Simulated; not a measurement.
# SnPt (model cell, started as wurtzite): following an unstable mode, part 2 of 2

Which phase does SnPt (model cell, started as wurtzite) fall into along its unstable mode, and how much energy does it gain?

DFT LDA, scalar-relativistic, plane waves, PAW.

So far, highest frequency on the path or at a solved wavevector (cm⁻¹): step 2 (the dispersion) 202. Also lowest frequency on the path (cm⁻¹): step 2 -73.6.

The structure was built from a prototype and need not be the compound's stable phase.

## (6) Relaxation from the frozen mode

Starting from the lowest point found, all atoms and the cell are let go, so that strain and other modes of the same symmetry can join in.

Contents of input.yaml:

```yaml
crystal:
  lattice:
    - [4.5527016667, 3.0308e-06, 0.0]
    - [-2.2763534581, 3.9427537838, 0.0]
    - [0.0, 0.0, 5.2561365379]
  atoms:
    - { symbol: Pt, position: [0.3333333333, 0.6666666667, 0.8796182355] }
    - { symbol: Pt, position: [0.6666666667, 0.3333333333, 0.4953817645] }
    - { symbol: Sn, position: [0.3333333333, 0.6666666667, 0.3766187809] }
    - { symbol: Sn, position: [0.6666666667, 0.3333333333, 0.9983812191] }
kpoints:
  mp_grid: { grid: [10, 10, 8] }
hamiltonian:
  xc: lda
scf:
  occupations: { method: methfessel_paxton, width: 0.15 }
output:
  forces: true
  stress: true
  eigenvalues: true
relax:
  adjacent_minimum: "off"
  f_tol: 0.002
  max_steps: 120
  cell: { stress_tol: 0.03 }
```

Started as:

```console
> dft run input.yaml --threads 4 --pin off --max-ram 7168MiB --backend cpu --events-out ev --progress --plain --runs-dir out
```

Numbers of over 12 decimals in the logs are rounded to 6 here.

Output:

```text
[...]
Crystal: 4 atoms, lattice volume = 94.349 Å³
Basis set: ecut = 420 eV, 1847 PW (Γ)
Bands: 39, of which v1, the nominal top of the filled ones, is band 32 counted from 1 (31 counted from 0)
Symmetry: 12 space group operations
[...]
k-points: 94 of 800
[...]
SCF iter   1: F=—  HF=-36250.064303 eV  |F-HF|=—  |Δ(HF+E_count)|=         —  Δρ=7.37e-3  dr2=3.15e-2  ethr=1.77e-3  ⟨swp⟩=6.4  Hψ=14493  notcnv=0  defer=3
[...]
SCF iter   7: F=-36250.053442 eV  HF=-36250.053442 eV  |F-HF|=4.58e-10  |Δ(HF+E_count)|=   2.36e-8  S|Δr|=    0.00e0  Δρ=1.96e-6  dr2=2.89e-9  ethr=1.56e-10  ⟨swp⟩=8.7  Hψ=15452  notcnv=0
SCF 1 converged in 7 iterations: F = -36250.053442 eV  dr2 = 2.89e-9
[...]
relax step   1: F+E_penalty+E_count = -36250.05344163 eV  Δ(F+E_penalty+E_count) = +0.000e0 eV  max|allowed force component| = 1.463e-1 eV/Å  Δτ_max = 0.0000 Å  P = -4.204 GPa  Ω = 94.349 Å³  (7 SCF iters, dr2 threshold 1.00e-7 eV, accepted)
Crystal: 4 atoms, lattice volume = 85.278 Å³
Basis set: ecut = 420 eV, 1667 PW (Γ)
[...]
SCF iter   6: F=-36250.187697 eV  HF=-36250.187697 eV  |F-HF|=1.51e-7  |Δ(HF+E_count)|=   3.89e-7  S|Δr|=    0.00e0  Δρ=2.32e-5  dr2=3.90e-7  ethr=6.25e-10  ⟨swp⟩=10.1  Hψ=18692  notcnv=0
SCF 2 converged in 6 iterations: F = -36250.187697 eV  dr2 = 3.90e-7
relax step   2: F+E_penalty+E_count = -36250.18769719 eV  Δ(F+E_penalty+E_count) = -1.343e-1 eV  max|allowed force component| = 1.865e-1 eV/Å  Δτ_max = 0.0640 Å  P = +4.585 GPa  Ω = 85.278 Å³  energy of the carried Pulay correction = +4.178e-3 eV  (6 SCF iters, dr2 threshold 4.00e-7 eV, accepted)
Crystal: 4 atoms, lattice volume = 87.964 Å³
Basis set: ecut = 420 eV, 1751 PW (Γ)
[...]
SCF iter   5: F=-36250.228846 eV  HF=-36250.228846 eV  |F-HF|=3.07e-7  |Δ(HF+E_count)|=   1.92e-7  S|Δr|=    0.00e0  Δρ=1.55e-5  dr2=3.75e-7  ethr=6.25e-10  ⟨swp⟩=6.5  Hψ=16484  notcnv=0
SCF 3 converged in 5 iterations: F = -36250.228846 eV  dr2 = 3.75e-7
relax step   3: F+E_penalty+E_count = -36250.22884619 eV  Δ(F+E_penalty+E_count) = -4.115e-2 eV  max|allowed force component| = 4.303e-3 eV/Å  Δτ_max = 0.0066 Å  P = -0.084 GPa  Ω = 87.964 Å³  energy of the carried Pulay correction = +2.898e-3 eV  (5 SCF iters, dr2 threshold 4.00e-7 eV, accepted)
[...]
relax step   4: F+E_penalty+E_count = -36250.23049789 eV  Δ(F+E_penalty+E_count) = -1.652e-3 eV  max|allowed force component| = 9.237e-3 eV/Å  Δτ_max = 0.0046 Å  P = +0.003 GPa  Ω = 87.672 Å³  energy of the carried Pulay correction = +3.035e-3 eV  (5 SCF iters, dr2 threshold 4.00e-7 eV, accepted)
[...]
relax step   5: F+E_penalty+E_count = -36250.23055916 eV  Δ(F+E_penalty+E_count) = -6.127e-5 eV  max|allowed force component| = 1.679e-3 eV/Å  Δτ_max = 0.0007 Å  P = +0.004 GPa  Ω = 87.661 Å³  energy of the carried Pulay correction = +3.040e-3 eV  (4 SCF iters, dr2 threshold 5.42e-8 eV, accepted)
[...]
relax step   6: F+E_penalty+E_count = -36250.22810644 eV  Δ(F+E_penalty+E_count) = +2.453e-3 eV  max|allowed force component| = 1.003e-3 eV/Å  Δτ_max = 0.0000 Å  P = +0.002 GPa  Ω = 87.661 Å³  stress off target by 3.86e-2 GPa  SCF on the basis re-selected at this cell (its energy is not comparable with the rows above)  (6 SCF iters)
[...]
relax step   7: F+E_penalty+E_count = -36250.22811084 eV  Δ(F+E_penalty+E_count) = -4.401e-6 eV  max|allowed force component| = 1.898e-4 eV/Å  Δτ_max = 0.0000 Å  P = +0.000 GPa  Ω = 87.656 Å³  energy of the carried Pulay correction = +1.250e-6 eV  (4 SCF iters, dr2 threshold 3.73e-9 eV, accepted)
[...]
SCF iter   4: F=-36250.228112 eV  HF=-36250.228112 eV  |F-HF|=0.00e0  |Δ(HF+E_count)|=    0.00e0  S|Δr|=    0.00e0  Δρ=8.57e-8  dr2=4.60e-12  ethr=1.00e-12  ⟨swp⟩=8.0  Hψ=18038  notcnv=0
SCF 8 converged in 4 iterations: F = -36250.228112 eV  dr2 = 4.60e-12
relax step   8: F+E_penalty+E_count = -36250.22811152 eV  Δ(F+E_penalty+E_count) = -6.813e-7 eV  max|allowed force component| = 1.842e-4 eV/Å  Δτ_max = 0.0000 Å  P = +0.000 GPa  Ω = 87.656 Å³  stress off target by 1.93e-4 GPa  SCF on the basis re-selected at this cell (its energy is not comparable with the rows above)  (4 SCF iters)
basis re-selected at this cell: Δ(F+E_penalty+E_count) = -6.813e-7 eV, ΔP = -0.000 GPa vs the last step (what re-selecting the basis moved, of the pressure what is left beyond the Pulay correction that the steps carried, after the strain that the cell walked since its last selection, with what the two solves' SCF thresholds leave and, on support functions, any second-order correction that the steps lacked; it is no m [...]
SCF converged after 4 iterations
[...]
Free energy (F): -36250.228112 eV
[...]
Internal energy: -36250.230481 eV  (E = F + TS)
E sigma→0 (E₀):  -36250.228704 eV
Entropy (-TS):   0.002369 eV (0.592 meV/atom)
Fermi energy:    13.925088 eV
[...]
--- Forces (eV/Å), atoms counted from 1 ---
  atom   1  Pt    -0.00000000     0.00000000    -0.00014166
  atom   2  Pt     0.00000000     0.00000000     0.00014166
  atom   3  Sn     0.00000000     0.00000000     0.00018415
  atom   4  Sn    -0.00000000    -0.00000000    -0.00018415
  max |Σ_I F_I| component: 4.63e-17 eV/Å
--- Stress (GPa, compression-positive) ---
        0.000193       0.000000      -0.000000
       -0.000000       0.000193      -0.000000
       -0.000000      -0.000000       0.000095
  P = ⅓ Tr σ = 0.0002 GPa (0.002 kbar)
--- Band table (eV; the first three rows and the last of 94) ---
  k-point 0: bands = [... 28 lower, 11.6794, 11.9717, 12.3757, 15.8044, 15.8044, 15.9339, 18.8446, 18.8446, ... 3 higher]
  k-point 1: bands = [... 28 lower, 11.7004, 11.7004, 13.4997, 15.7771, 15.9138, 15.9138, 18.5214, 18.8390, ... 3 higher]
  k-point 2: bands = [... 28 lower, 11.7310, 11.7310, 14.9966, 15.6132, 16.2305, 16.2305, 18.1925, 18.7933, ... 3 higher]
  k-point 93: bands = [... 28 lower, 11.6756, 11.8566, 12.0923, 12.1505, 13.1994, 14.6508, 19.2510, 20.0413, ... 3 higher]
--- Relaxed structure (6 steps of the walk, 6 accepted, 2 SCFs on fresh bases) ---
  F+E_penalty+E_count = -36250.22811152 eV   max|allowed force component| = 1.842e-4 eV/Å   (the final SCF, on the basis selected at the relaxed cell)
  cell:  # Å, volume = 87.6555 Å³
    - [4.351521, 2.896870927256743e-6, -3.974409997294114e-18]
    - [-2.175763, 3.768526, 0]
    - [-4.588491648178631e-18, -2.6491709610865805e-18, 5.345232]
  atoms:
    - { symbol: Pt, position: [0.333333, 0.666667, 0.865711] }
    - { symbol: Pt, position: [0.666667, 0.333333, 0.509289] }
    - { symbol: Sn, position: [0.333333, 0.666667, 0.366489] }
    - { symbol: Sn, position: [0.666667, 0.333333, 1.008511] }
```

It took 81 s on 4 threads of Arm Neoverse N1, shared host; peak memory 0.58 GiB.

The steps of the relaxation:

```
step  energy less that of the first step (eV)  largest force component (eV/Å)  pressure (GPa)  volume (Å³)
   1                                   0.0000                          0.1463           -4.20        94.35
   2                                  -0.1343                          0.1865            4.58        85.28
   3                                  -0.1754                          0.0043           -0.08        87.96
   4                                  -0.1771                          0.0092            0.00        87.67
   5                                  -0.1771                          0.0017            0.00        87.66
  6*                                  -0.1747                          0.0010            0.00        87.66
   7                                  -0.1747                          0.0002            0.00        87.66
  8*                                  -0.1747                          0.0002            0.00        87.66
```

Relaxation steps marked * repeat the geometry before them on a plane-wave basis chosen anew for their cell, so energy and pressure can jump there.

Forces are held to the 12 operations that the run works with; a distortion that breaks them can't arise in this run.

| conventional cell, symmetrised | before | after | change |
| --- | --- | --- | --- |
| a (Å) | 4.553 | 4.352 | -4.4 % |
| b (Å) | 4.553 | 4.352 | -4.4 % |
| c (Å) | 5.256 | 5.345 | +1.7 % |
| volume (Å³/atom) | 23.59 | 21.91 | -7.1 % |

The atoms that moved most (Å, as changes of fractional coordinates times the final cell):

```csv
atom,dx,dy,dz,length
Pt1,0.000,0.000,-0.074,0.074
Pt2,0.000,0.000,0.074,0.074
Sn4,0.000,0.000,0.054,0.054
Sn3,0.000,0.000,-0.054,0.054
```

The relaxed structure:

```xyz
4
Lattice="4.3515 0.0000 0.0000 -2.1758 3.7685 0.0000 0.0000 0.0000 5.3452" Properties=species:S:1:pos:R:3 pbc="T T T"
Pt    0.0000    2.5124    4.6274
Pt    2.1758    1.2562    2.7223
Sn    0.0000    2.5124    1.9590
Sn    2.1758    1.2562    5.3907
```

Numbers from this step:

- pressure: 1.60e-4 GPa
- volume per atom: 21.91 Å³

The distorted start has space group P-3m1; the relaxation ends in P-3m1.

## (7) The new phase in its own primitive cell

The relaxed structure is symmetrised, reduced to its primitive cell and relaxed tightly, as its phonons need.

Contents of input.yaml:

```yaml
crystal:
  lattice:
    - [4.3515205824, 0.0, 0.0]
    - [-2.1757602912, 3.7685273694, 0.0]
    - [0.0, 0.0, 5.3452323119]
  atoms:
    - { symbol: Pt, position: [0.3333333333, 0.6666666667, 0.6782112132] }
    - { symbol: Pt, position: [0.6666666667, 0.3333333333, 0.3217887868] }
    - { symbol: Sn, position: [0.3333333333, 0.6666666667, 0.1789887093] }
    - { symbol: Sn, position: [0.6666666667, 0.3333333333, 0.8210112907] }
kpoints:
  mp_grid: { grid: [12, 12, 8] }
hamiltonian:
  xc: lda
scf:
  occupations: { method: methfessel_paxton, width: 0.15 }
output:
  forces: true
  stress: true
  eigenvalues: true
relax:
  adjacent_minimum: "off"
  f_tol: 0.001
  max_steps: 60
  cell: { stress_tol: 0.01 }
```

Output:

```text
[...]
Crystal: 4 atoms, lattice volume = 87.656 Å³
Basis set: ecut = 420 eV, 1751 PW (Γ)
Bands: 39, of which v1, the nominal top of the filled ones, is band 32 counted from 1 (31 counted from 0)
Symmetry: 12 space group operations
[...]
k-points: 131 of 1152
[...]
--- Relaxed structure (4 steps of the walk, 4 accepted, 1 SCFs on fresh bases) ---
[...]
cell:  # Å, volume = 87.6662 Å³
    - [4.354111, 0, 0]
    - [-2.177055, 3.770771, 0]
    - [0, 0, 5.339525]
  atoms:
    - { symbol: Pt, position: [0.333333, 0.666667, 0.678149] }
    - { symbol: Pt, position: [0.666667, 0.333333, 0.321851] }
    - { symbol: Sn, position: [0.333333, 0.666667, 0.178979] }
    - { symbol: Sn, position: [0.666667, 0.333333, 0.821021] }
[key lines of the parts left out:]
SCF converged after 5 iterations
Free energy (F): -36250.223110 eV
Fermi energy:    13.872602 eV
P = ⅓ Tr σ = 0.0016 GPa (0.016 kbar)
```

Elapsed: 61 s, on 4 threads; peak memory 0.63 GiB.

The steps of the relaxation:

| step | energy less that of the first step (eV) | largest force component (eV/Å) | pressure (GPa) | volume (Å³) |
| --- | --- | --- | --- | --- |
| 1 | 0.0000 | 0.0091 | -0.03 | 87.66 |
| 2 | -0.0001 | 0.0062 | 0.06 | 87.62 |
| 3 | -0.0001 | 0.0012 | -0.02 | 87.68 |
| 4 | -0.0001 | 0.0004 | 0.00 | 87.67 |
| 5* | -0.0001 | 0.0004 | 0.00 | 87.67 |

Relaxation steps marked * repeat the geometry before them on a plane-wave basis chosen anew for their cell, so energy and pressure can jump there.

The run keeps the 12 symmetry operations that it works with, so distortions that break them were not tested.

```csv
"conventional cell, symmetrised",before,after,change
a (Å),4.352,4.354,+0.1 %
b (Å),4.352,4.354,+0.1 %
c (Å),5.345,5.340,-0.1 %
volume (Å³/atom),21.91,21.92,+0.0 %
```

Final coordinates:

```xyz
4
Lattice="4.3541 0.0000 0.0000 -2.1771 3.7708 0.0000 0.0000 0.0000 5.3395" Properties=species:S:1:pos:R:3 pbc="T T T"
Pt    0.0000    2.5138    3.6210
Pt    2.1771    1.2569    1.7185
Sn    0.0000    2.5138    0.9557
Sn    2.1771    1.2569    4.3839
```

Numbers from this step:

```yaml
pressure: 0.001564 GPa
volume_per_atom: 21.92 Å³
```

The largest force component left is 0.37 meV/Å and the pressure is 0.002 GPa, within the tolerances set. The cell now holds 21.92 Å³/atom.

## (8) Modes of the new phase, k-mesh 12×12×8

A relaxed structure may still be a saddle point, so its zone-centre modes are computed. No field response is asked, since the mesh shows no gap.

input.yaml, the sections that differ from step 7:

```yaml
crystal:
  lattice:
    - [4.3541108504, 0.0, 0.0]
    - [-2.1770554252, 3.7707706073, 0.0]
    - [0.0, 0.0, 5.3395246957]
  atoms:
    - { symbol: Pt, position: [0.3333333333, 0.6666666667, 0.6781489845] }
    - { symbol: Pt, position: [0.6666666667, 0.3333333333, 0.3218510155] }
    - { symbol: Sn, position: [0.3333333333, 0.6666666667, 0.1789791929] }
    - { symbol: Sn, position: [0.6666666667, 0.3333333333, 0.8210208071] }
output:
  eigenvalues: true
phonons:
  method: dfpt
# kpoints, hamiltonian, scf: as in step 7
# relax: removed
```

Output:

```text
[...]
Crystal: 4 atoms, lattice volume = 87.666 Å³
Basis set: ecut = 420 eV, 1751 PW (Γ), exchange–correlation on 60×60×72 points (8 copies of the dense FFT grid, shifted against one another)
Bands: 39, of which v1, the nominal top of the filled ones, is band 32 counted from 1 (31 counted from 0)
Symmetry: 12 space group operations
k-points: 320 of 1152 (irreducible under 2 space group operations, time reversal used)
[...]
SCF iter   1: F=—  HF=-36250.233872 eV  |F-HF|=—  |Δ(HF+E_count)|=         —  Δρ=7.49e-3  dr2=2.91e-2  ethr=1.77e-3  ⟨swp⟩=6.5  Hψ=49700  notcnv=0  defer=4
[...]
SCF iter   9: F=-36250.223110 eV  HF=-36250.223110 eV  |F-HF|=1.46e-11  |Δ(HF+E_count)|=  2.18e-11  S|Δr|=    0.00e0  Δρ=9.84e-8  dr2=7.60e-12  ethr=1.00e-12  ⟨swp⟩=10.4  Hψ=69299  notcnv=0
SCF 1 converged in 9 iterations: F = -36250.223110 eV  dr2 = 7.60e-12
[...]
DFPT response loops at Γ: preconditioner auto → Kerker (q_TF=auto, 2.589 Å⁻¹) (partly filled bands, converged f_vac=0.064); β = 1.00, the filter's whole step (`scf.mixing.beta` (0.50) is not read by the response loops under this deck's `scf.mixing.preconditioner`; to damp them name `kerker` or `kerker_dos`, under which they read `scf.mixing.beta`, and type it under 1.00, their step now; both keys bind the ground state too); Broyden in place of MSR1
SCF converged after 9 iterations
[...]
Free energy (F): -36250.223110 eV
[...]
Internal energy: -36250.221270 eV  (E = F + TS)
E sigma→0 (E₀):  -36250.222650 eV
Entropy (-TS):   -0.001839 eV (-0.460 meV/atom)
Fermi energy:    13.872602 eV
[...]
--- Band table (eV; the first three rows and the last of 320) ---
  k-point 0: bands = [... 28 lower, 11.6766, 11.9714, 12.3808, 15.7918, 15.7918, 15.9246, 18.8357, 18.8357, ... 3 higher]
  k-point 1: bands = [... 28 lower, 11.6979, 11.6979, 13.5104, 15.7661, 15.9016, 15.9016, 18.5070, 18.8306, ... 3 higher]
  k-point 2: bands = [... 28 lower, 11.7290, 11.7290, 15.0118, 15.6006, 16.2197, 16.2197, 18.1764, 18.7858, ... 3 higher]
  k-point 319: bands = [... 28 lower, 11.4774, 11.4933, 12.4383, 12.4923, 13.9734, 14.8402, 18.5754, 20.0154, ... 3 higher]
--- Phonons (Γ-DFPT): 4 representative perturbations + reference, on 320 of 1152 k-points (Σ response iterations 12) ---
  k mesh reduced under 2 symmetry operations, with k and −k counted as one. Each operation leaves every solved perturbation unchanged. A smaller set is not used because it would not reduce the number of displacements times k-points to solve
  ASR residual: 6.329e-5 → 0.000e0 eV/Å²; symmetrization residual: 1.308e-4 eV/Å²
  ASR residual per site (eV/Å²): 3.91e-5 3.91e-5 6.33e-5 6.33e-5
[...]
non-analytic LO–TO correction: not included (Born effective charges unavailable; polar crystals: no LO–TO splitting at Γ)
```

Elapsed: 4.4 min, on 4 threads; peak memory 3.2 GiB; 17 min of CPU time.

Numbers from this step:

```yaml
sum_rule_residual_before_enforcement: 6.33e-5 eV/Å²
point_group: -3m
lowest_optical_zone_centre_mode: 38.63 cm⁻¹
```

Patterns of degenerate modes are one choice out of their space. The modes at Γ (shares of kinetic energy by element, %):

```csv
mode,frequency (cm⁻¹),symmetry,Pt %,Sn %
1,0.0,acoustic,62,38
2,0.0,acoustic,62,38
3,0.0,acoustic,62,38
4,38.6,Eg,73,27
5,38.6,Eg,73,27
6,101.0,A1g,76,24
7,162.5,Eu,38,62
8,162.5,Eu,38,62
9,179.3,Eg,27,73
10,179.3,Eg,27,73
11,194.1,A2u,38,62
12,201.6,A1g,24,76
```

Displacements in mode 5 (38.6 cm⁻¹), the largest set to 1:
```
Pt1 -1.00 -0.08  0.00
Pt2  1.00  0.08  0.00
Sn3  0.78  0.06  0.00
Sn4 -0.78 -0.06  0.00
```

Displacements in mode 11 (194.1 cm⁻¹), the largest set to 1:
```
Pt1  0.00  0.00 -0.61
Pt2  0.00  0.00 -0.61
Sn3  0.00  0.00  1.00
Sn4  0.00  0.00  1.00
```

Before it was imposed, the acoustic sum rule was missed by 6.3e-5 eV/Å². Small misses are needed for a sound result but don't prove that mesh and cutoff are converged. The lowest optical mode is real, 38.6 cm⁻¹.

## (9) Outcome

* unstable mode of the parent: q = (0, 0, 0), 74i cm⁻¹
* depth at the lowest point sampled: 56.4 meV/atom
* largest atomic shift at that point: 0.32 Å
* space group reached (within 0.01 Å): P-3m1
* energy gained over the parent (first relaxation, on the mesh of the frozen mode): 100 meV/atom
* volume per atom, phase reached: 21.9 Å³
* lowest optical zone-centre mode, phase reached: 38.6 cm⁻¹
* highest optical mode at the zone centre (no LO-TO term), phase reached: 202 cm⁻¹

**Reading.** Along this mode the structure falls into P-3m1, 100 meV/atom below the parent. At the parent's cell the well is 56.42 meV/atom deep on the steps tried, with its lowest point at a shift of 0.32 Å. Relaxing atoms and cell changes the gain by +43.90 meV/atom against the lowest step (energies at zero smearing). The new phase has no imaginary mode at the zone centre of its cell; other wavevectors were not checked. Of the 2 patterns followed to their end from this parent, this one ends 5.54 meV/atom above the lowest, Pnma. Each path keeps the symmetry of its pattern, so a lower phase may lie along a pattern not tried. The relaxed cell left the space group of the starting entry, even within 0.1 Å, so it may not be the phase that the entry, or a measurement on it, describes. With no gap, or one that is small against the smearing, the frequencies hang on the k mesh and the smearing, most of all near Kohn anomalies. Spin-orbit coupling is left out, which can matter for the heavy elements here. A phonon run warned that its eigensolver left some bands unconverged in a pass. The starting cell was built on a prototype and not taken from a measurement, so the phase need not exist.

[Logs are printed without paths, hosts, clocks, repeated set-up lines and the standing remarks that a program may print on its own settings, such as how far it seeks lower states.]

[Hosts, paths, dates, database ids (printed as entryN), source tags and the programs' standing remarks are cut or masked in the printed files.]
